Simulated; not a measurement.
# Simulated STM of Cr(110)-(rectangular two-atom cell)-As, hollow site, part 2 of 2

Aim: Tersoff-Hamann images and vacuum spectra of Cr(110)-(rectangular two-atom cell)-As, hollow site.

Plane-wave DFT, PBE, built-in PAW (the session's first sound run).

So far, work function, upper face (eV): step 2 (relaxing the slab) 5.16.

### Step 3. Images and spectra (continued)

Band density in the ca plane at fractional y = 0.000, with atoms of Cr and As within 0.2 Å of it.

Ten steps, logarithmic in the rise over the least value, from '0' (0.0 Å⁻³) to '9' (1.6 Å⁻³), each cell a mean:
```
45897432233346763333323322443222222222222222
44565332233334543333333344433222222222222222
44443323333333333333333344332222222222222222
34433333553333323345543333322222222222222222
34433345775332223468874333222222222222222222
34433346886432223479975332222222222222222222
34433334664333223357754333222222222222222222
34443333443333333334433333332222222222222222
44444322333333433333333344433222222222222222
45676432233335653333333333443222222222222222
46898532223357864333223320343222222222222222
```
Columns run along c (16.0 Å, from fractional 0.30 to 0.93 of the cell), rows up along a (4.1 Å). Atoms in or near the plane, at fractional coordinates: Cr at (0.34, 0.00), Cr at (0.42, 0.50), Cr at (0.49, 0.00), Cr at (0.57, 0.50), As at (0.65, 0.00).

By hand: a state at energy E under a flat barrier decays with κ = 0.512 √(barrier in eV) Å⁻¹. For the window at +0.1 V the mean barrier is 5.18 − (+0.05) = 5.13 eV, so κ = 1.16 Å⁻¹ for states at the zone centre; the fit gives 1.26 Å⁻¹. It is larger, as for states with momentum along the surface, which decay faster.

Over the biases and setpoints the corrugation runs from 0.24 to 1.1 Å.

### Step 4. A changed input

A run with a changed input: it repeats the earlier run that gave the images with kpoints.mp_grid.grid from [16, 20, 1] to [4, 5, 1]; its output block differs too.

File input.yaml:

```yaml
crystal:
  lattice:
    - [4.0729350596, 0.0, 0.0]
    - [0.0, 2.88, 0.0]
    - [0.0, 0.0, 25.3465862475]
  atoms:
    - { symbol: Cr, position: [0.0, 0.0, 0.3353508799] }
    - { symbol: Cr, position: [0.5, 0.5, 0.3353508799] }
    - { symbol: Cr, position: [0.0, 0.5, 0.4156957243] }
    - { symbol: Cr, position: [0.5, 0.0, 0.4156957243] }
    - { symbol: Cr, position: [0.0002031645, 0.0, 0.4935017214] }
    - { symbol: Cr, position: [0.5001652833, 0.5, 0.4951496837] }
    - { symbol: Cr, position: [6.23573e-05, 0.5, 0.5697934239] }
    - { symbol: Cr, position: [0.5005402711, 0.0, 0.5747488491] }
    - { symbol: As, position: [1.0006180829, 0.0, 0.6470578723] }
kpoints:
  mp_grid: { grid: [4, 5, 1] }
hamiltonian:
  xc: pbe
scf:
  occupations: { method: fermi_dirac, width: 0.05 }
  convergence: { dr2_threshold: 1.0e-09 }
  n_extra_bands: 20
efield:
  axis: 3
  dipole_correction: true
  ramp_position: 0.97
  ramp_width: 0.06
output:
  band_densities: [{ e_range: [-0.5, 0] }, { e_range: [0, 0.5] }]
  write_potential: true
  write_density: true
  volumetric_format: npy
```

Run with:

```
> dft run input.yaml --threads 4 --pin off --max-ram 6144MiB --backend cpu --events-out ev --progress --plain --runs-dir out
```

The job ended after 9 s (4 threads of Arm Neoverse V2, shared host; peak memory 0.88 GiB).

| quantity | this run | earlier run | difference |
| --- | --- | --- | --- |
| work function, upper face (eV) | 5.187 | 5.178 | 0.0089 |
| work function, lower face (eV) | 4.801 | 4.885 | -0.084 |
| dipole along the normal (e·Å) | -0.02503 | -0.01900 | -0.0060 |
| decay constant at -0.5 V (Å⁻¹) | 1.294 | 1.324 | -0.030 |
| corrugation at -0.5 V, setpoint from 2.5 Å (Å) | 1.055 | 0.9859 | 0.069 |
| decay constant at +0.5 V (Å⁻¹) | 1.236 | 1.220 | 0.016 |
| corrugation at +0.5 V, setpoint from 2.5 Å (Å) | 0.7001 | 0.6339 | 0.066 |

What moves beyond 0.01 in its unit (for the dipole 0.5 % and 5e-5 e·Å, for corrugations under 0.1 Å a tenth of their size): dipole along the normal (-0.00603 e·Å), work function, lower face (-0.0841 eV), corrugation at -0.5 V, setpoint from 2.5 Å (+0.0688 Å), corrugation at +0.5 V, setpoint from 2.5 Å (+0.0661 Å) and decay constant at -0.5 V (-0.0301 Å⁻¹), among others.

The change shows in the results, which are not taken further.

### Step 5. Varying the input

Another changed input: it repeats the earlier run that gave the images with kpoints.mp_grid.grid from [16, 20, 1] to [5, 7, 1]; its output block differs too.

Changes to input.yaml since step 4:

```diff
@@ -16,3 +16,3 @@
 kpoints:
-  mp_grid: { grid: [4, 5, 1] }
+  mp_grid: { grid: [5, 7, 1] }
 hamiltonian:
```

The job ended after 13 s (4 threads; peak memory 0.93 GiB; 51 s of CPU time).

| quantity | this run | earlier run | difference |
| --- | --- | --- | --- |
| work function, upper face (eV) | 5.158 | 5.178 | -0.020 |
| work function, lower face (eV) | 4.887 | 4.885 | 0.0025 |
| dipole along the normal (e·Å) | -0.01756 | -0.01900 | 0.0014 |
| decay constant at -0.5 V (Å⁻¹) | 1.315 | 1.324 | -0.0099 |
| corrugation at -0.5 V, setpoint from 2.5 Å (Å) | 1.017 | 0.9859 | 0.032 |
| decay constant at +0.5 V (Å⁻¹) | 1.234 | 1.220 | 0.015 |
| corrugation at +0.5 V, setpoint from 2.5 Å (Å) | 0.5924 | 0.6339 | -0.042 |

What moves beyond 0.01 in its unit (for the dipole 0.5 % and 5e-5 e·Å, for corrugations under 0.1 Å a tenth of their size): dipole along the normal (+0.00145 e·Å), corrugation at +0.5 V, setpoint from 2.5 Å (-0.0415 Å), corrugation at -0.5 V, setpoint from 2.5 Å (+0.0315 Å), work function, upper face (-0.0198 eV) and decay constant at +0.5 V (+0.0147 Å⁻¹).

The change shows in the results, which are not taken further.

### Step 6. Outcome

```yaml
work_function: 5.18 eV
filled_states_sample_bias_minus_0p1_v_setpoint_the_mean_density_at_2p5_a: corrugation 0.84 Å, highest over As
filled_states_sample_bias_minus_0p1_v_setpoint_the_mean_density_at_4_a: corrugation 0.30 Å, highest over As
filled_states_sample_bias_minus_0p5_v_setpoint_the_mean_density_at_2p5_a: corrugation 0.99 Å, highest over As
filled_states_sample_bias_minus_0p5_v_setpoint_the_mean_density_at_4_a: corrugation 0.40 Å, highest over As
filled_states_sample_bias_minus_1_v_setpoint_the_mean_density_at_2p5_a: corrugation 1.1 Å, highest over As
filled_states_sample_bias_minus_1_v_setpoint_the_mean_density_at_4_a: corrugation 0.38 Å, highest over As
empty_states_sample_bias_plus_0p1_v_setpoint_the_mean_density_at_2p5_a: corrugation 0.78 Å, highest over As
empty_states_sample_bias_plus_0p1_v_setpoint_the_mean_density_at_4_a: corrugation 0.32 Å, highest over As
empty_states_sample_bias_plus_0p5_v_setpoint_the_mean_density_at_2p5_a: corrugation 0.63 Å, highest over As
empty_states_sample_bias_plus_0p5_v_setpoint_the_mean_density_at_4_a: corrugation 0.24 Å, highest over As
empty_states_sample_bias_plus_1_v_setpoint_the_mean_density_at_2p5_a: corrugation 0.73 Å, highest over As
empty_states_sample_bias_plus_1_v_setpoint_the_mean_density_at_4_a: corrugation 0.27 Å, highest over As
```

**Reading.** The bright spots lie over As in the filled states and over As in the empty states, with corrugations from 0.24 to 1.1 Å. Between 3 and 5 Å the density falls as exp(−2κz) with κ from 1.19 to 1.32 Å⁻¹, so the current drops by a factor of 11 to 14 per ångström. Windows of 0.1 eV or less hold few states of the mesh, so their images are sensitive to sampling. The Tersoff-Hamann model takes an s-wave tip and leaves out forces between tip and sample. Images nearer than 3 Å are at the edge of what it can describe. The in-plane cell was held at the value typed in, not relaxed. The main runs have no spin polarisation; a magnetic state could lie lower and would change these results. Spin-orbit coupling is left out.

[Logs are printed without paths, hosts, clocks, repeated set-up lines and the standing remarks that a program may print on its own settings, such as how far it seeks lower states.]

[Hosts, paths, dates, database ids (printed as entryN), source tags and the programs' standing remarks are cut or masked in the printed files.]
